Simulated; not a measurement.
Computed results, one entry a study.

## Structural relaxation of random alloy of the zinc-blende GaP-InP line, x = 0.875 (64 atoms)

The cell holds 64 atoms: 28 In, 32 P and 4 Ga. Cell: a = 11.802 Å, b = 11.814 Å, c = 11.810 Å, α = 90.0°, β = 90.0°, γ = 90.0°. It derives from GaP (zinc-blende GaP-InP) and InP, repeated 2×2×2. zinc-blende GaP-InP: 64 atoms, 28 of 32 Ga sites given to In at random, cell and internal coordinates interpolated linearly between the end members (Vegard's rule), displaced by a Gaussian of 0.02 Å. Lattice constants are starting values near those of PBE; then relaxed.

* method: Kohn-Sham DFT, PBE, PAW (set soft_2), plane waves (and 3 further levels or steps)
* program: unnamed code
* settings of one run: cutoff 420 eV, 1×1×1 k-mesh, Fermi-Dirac occupations, smearing width 0.025 eV, threads 4, repeats 1×1×1, PAW set soft 2
* cost: 7 runs, 14 min in all on 4 threads of Arm Neoverse V2, shared host (the runs of this entry)
* notes: One k-point samples the zone, so gaps and level spacings can miss the band edges. Between filled and empty levels lie 0.496 eV (at Γ alone); a semilocal functional tends to put such gaps too low. The host structure and its lattice constant were typed by rule, without a check against the phase diagram. Only the Γ point is sampled in the main run, in a cell whose shortest periodic width is 12 Å.
* energy change in the relaxation: -24.85 meV/atom
* r.m.s. displacement: 0.092 Å
* largest displacement: 0.23 Å
* free energy per atom: -3063.5314 eV/atom
* density: 4.523 g/cm³
* pressure: -0.0006244 GPa
* r.m.s. force component: 0.00212 eV/Å
* spacing of highest filled and lowest empty level: 0.4958 eV
* wall time of the 7 DFT runs: 14 min

Relaxation lowers the energy by 24.8 meV/atom and moves atoms by 0.092 Å r.m.s.; the r.m.s. force component goes from 0.36 to 0.0021 eV/Å. Displacements are taken in the final cell, so they leave out its strain. By the final cutoffs no bond was broken or made. The cell grew by 0.0 % in volume.

[Hosts, paths, dates, database ids (printed as entryN), source tags and the programs' standing remarks are cut or masked in the printed files.]
